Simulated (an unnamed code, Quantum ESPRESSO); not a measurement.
# In-plane stiffness, residual stress and cubic softening of a 1T-PtS₂ monolayer from energies at a few biaxial strains

A monolayer of 1T-PtS₂ laid on a substrate is stretched or compressed along both in-plane axes when the two expand differently. To find the stored energy and the load on the substrate, an engineer needs the stiffness of the monolayer and the rate at which a constant stiffness becomes inaccurate as the strain grows. Both can be had from a few total energies. The first attempt below contains an error in the stiffness; a simple limiting case exposes it, and it is then corrected.

## From energies to a straight line

Let $\varepsilon$ be the equal strain along both axes, in per cent, and $\Delta E$ the energy of one cell less that of the unstrained cell. The unstrained cell was relaxed with a different code and a different description of the atomic cores from those used for the energies. It need not lie exactly at the minimum, so a linear term is kept. Cutting the Taylor series after the third order gives

$$\Delta E=a\varepsilon+b\varepsilon^2+c\varepsilon^3,\qquad Y\equiv\frac{\Delta E}{\varepsilon}=a+b\varepsilon+c\varepsilon^2 .$$

Without the cubic term, $Y$ would be a straight line. At the two inner strains $\pm h$,

$$Y_\pm=a\pm bh+ch^2,$$

so half the difference and half the sum give

$$b=\frac{Y_+-Y_-}{2h},\qquad a_2\equiv\frac{Y_++Y_-}{2}=a+ch^2 .$$

Here $a_2$ is the linear coefficient of the parabola through the three middle points. Putting $a=a_2-ch^2$ into $Y_4=a+b\varepsilon_4+c\varepsilon_4^2$ for the outer strain leaves

$$c=\frac{Y_4-a_2-b\varepsilon_4}{\varepsilon_4^2-h^2}.$$

| quantity | symbol | value | unit | origin |
| --- | --- | --- | --- | --- |
| area of the unstrained cell | $A$ | 11.06 | Å² | computed [1] |
| strain step | $h$ | 1.5 | % | setting of the series |
| strain of the outer fitted row | $\epsilon_4$ | 3 | % | setting of the series |
| strain of the withheld run | $\epsilon^*$ | −3 | % | setting of the series |
| energy of the cell at −1.5 % less that at zero strain | $E_-$ | 28.62 | meV | computed [2] |
| energy of the cell at 1.5 % less that at zero strain | $E_+$ | 27.85 | meV | computed [2] |
| energy of the cell at 3 % less that at zero strain | $E_4$ | 105.16 | meV | computed [2] |

[1] Computed: unnamed code, plane-wave DFT, PBE, unnamed-code PAW.

[2] Computed: Quantum ESPRESSO 7.5, plane-wave DFT, PBE, GBRV ultrasoft pseudopotentials.

Constants: $e$ = 1.6022×10⁻¹⁹ C.

The energies at $-1.5$, $1.5$ and $3$ %, with the zero of energy at the unstrained cell, fix the three coefficients. The run at $-3$ % is withheld.

$$Y_-=\frac{28.62}{-1.500}=-19.08\ \text{meV per \%}$$

$$Y_+=\frac{27.85}{1.500}=18.57\ \text{meV per \%}$$

$$Y_4=\frac{105.16}{3.000}=35.05\ \text{meV per \%}$$

$$b=\frac{18.57-(-19.08)}{2\times1.500}=12.55\ \text{meV per \%}^2$$

$$a_2=\frac{18.57+(-19.08)}{2}=-0.2550\ \text{meV per \%}$$

$$c=\frac{35.05-(-0.2550)-12.55\times3.000}{3.000^2-1.500^2}=\frac{-2.345}{6.750}=-0.347\ \text{meV per \%}^3$$

$$a=-0.2550-(-0.347)\times1.500^2=0.5257\ \text{meV per \%}$$

## The stiffness, first attempt

The biaxial stiffness is $K=C_{11}+C_{12}$, the ratio of stress to strain when both axes are strained equally. An elastic body stores half its stiffness times the strain squared, so the energy per area is taken as $\tfrac12K\varepsilon^2$. Then $b=\tfrac12KA$ and $K=2b/A$. One meV is $10^{-3}$ eV, one $\%^{-2}$ is $10^4$, and one Å$^{-2}$ is $10^{20}$ m$^{-2}$:

$$K=\frac{2\times12.55\times10^{-3}\times10^{4}}{11.06}\times(1.6022\times10^{-19})\times10^{20}=363.6\ \text{N/m}.$$

## A check with two springs

Consider a sheet with $C_{12}=0$. Its two axes are independent springs, each storing $\tfrac12C_{11}\varepsilon^2$, and together they store $C_{11}\varepsilon^2$. For this sheet $K=C_{11}$, yet the expression $\tfrac12K\varepsilon^2$ gives only half that energy. The units were right and could not reveal the fault.

The half belongs to a single strained axis. For two axes the harmonic energy per area is

$$u=\tfrac12C_{11}\varepsilon_1^2+C_{12}\varepsilon_1\varepsilon_2+\tfrac12C_{22}\varepsilon_2^2 .$$

With $\varepsilon_1=\varepsilon_2=\varepsilon$, and $C_{22}=C_{11}$ for a hexagonal sheet,

$$u=(C_{11}+C_{12})\varepsilon^2=K\varepsilon^2,\qquad K=\frac{b}{A}.$$

The corrected stiffness is

$$K=\frac{12.55\times10^{-3}\times10^{4}}{11.06}\times(1.6022\times10^{-19})\times10^{20}=181.8\ \text{N/m}.$$

The coefficients $a$, $b$ and $c$ are unaffected. A value in GPa would require a thickness for the monolayer, which is a matter of convention.

## Residual stress and third-order constant

Near the minimum the cubic term is negligible, and $a+2b\varepsilon_0=0$ gives

$$\varepsilon_0=-\frac{0.5257}{2\times12.55}=-0.021\ \%.$$

The stress $\sigma$ does work along both axes, so $d(\Delta E)/A=2\sigma\,d\varepsilon$. At zero strain this gives

$$\sigma_0=\frac{a}{2A}=-K\varepsilon_0\approx0.04\ \text{N/m},$$

a slight tension. It reflects the preparation of the cell in a different calculation and is not a property of the material. Its sign depends on the cubic term: the parabola alone, with its negative $a_2$, would have indicated compression.

With $\varepsilon$ now a pure number, the ratio of the cubic to the harmonic coefficient is

$$\frac{100c}{b}=\frac{100\times(-0.347)}{12.55}=-2.76 .$$

Apart from the small linear term, $u\approx K\varepsilon^2(1-2.76\,\varepsilon)$, so the third-order constant multiplying $\varepsilon^3$ is roughly $-500$ N/m. Its sign says that the bonds soften when stretched and stiffen when compressed. It combines the third-order elastic constants with the difference between linear and finite strain.

## The withheld strain

At $\varepsilon^*=-3$ % the parabola predicts

$$E_2^*=(-0.2550)(-3.000)+12.55\,(-3.000)^2=113.7\ \text{meV},$$

and the cubic law

$$E_3^*=0.5257\,(-3.000)+12.55\,(-3.000)^2+(-0.347)(-3.000)^3=120.7\ \text{meV}.$$

| quantity | this estimate | held against | unit | estimate less reference |
| --- | --- | --- | --- | --- |
| energy at −3 %, cubic law | 120.7 | 121.2 (a) | meV | −0.50 (−0.4 %) |
| energy at −3 %, parabola | 113.7 | 121.2 (a) | meV | −7.5 (−6.2 %) |

(a) Full calculation of the withheld strain, by Quantum ESPRESSO 7.5, plane-wave DFT, PBE, GBRV ultrasoft pseudopotentials.

The reference is a run of the same kind as the fitted ones, so it tests the expansion and not the density functional. The parabola falls 7.5 meV short because it lacks the stiffening under compression. The cubic law removes most of this and is 0.50 meV too low.

What remains can be read from sums of opposite strains, in which odd powers cancel. The cubic law makes the sum at $\pm2h$ four times the sum at $\pm h$, so that

$$E_3^*=4(E_-+E_+)-E_4 .$$

A quartic term $d\varepsilon^4$ adds $2dh^4$ to the inner sum and $32dh^4$ to the outer one. The prediction therefore misses by $8dh^4-32dh^4=-24dh^4$. The observed miss would need a positive $d$ of about 0.004 meV per %⁴, which would alter $b$ by only about 0.1 %.

The same formula shows that an error of 0.1 meV in one inner energy moves the prediction by 0.4 meV. A quartic term is thus the natural explanation, but numerical scatter of that size could account for much of the miss. Nor can the test separate $c$ from higher odd terms, since these cancel too.

## How far the numbers reach

The heights of the atoms were held fixed in every strained run. A real sheet thins when stretched and thickens when compressed, which lowers its energy. The stiffness of 181.8 N/m is therefore a clamped value and too high for a slowly loaded sheet; the energies used here do not tell by how much. A free sheet would also buckle under compression; the energy at $-3$ % applies to one held flat.

**Rule of thumb:** for this clamped sheet, each per cent of biaxial strain changes the stored energy by about 3 % from the harmonic value $K\varepsilon^2$, upwards in compression and downwards in tension. Strain is counted from the energy minimum, and the rule is supported only up to about 3 % either way.

Wall times in the study that this comes from, which may hold more runs than are used here (PBE, PtS2, k-mesh 12×12×1), on shared hosts:

| program | run | atoms | cutoff | hardware | wall time |
| --- | --- | --- | --- | --- | --- |
| unnamed code | cell relaxation | 3 | 420 eV | 2 threads of Arm Neoverse V1 | 13 s |
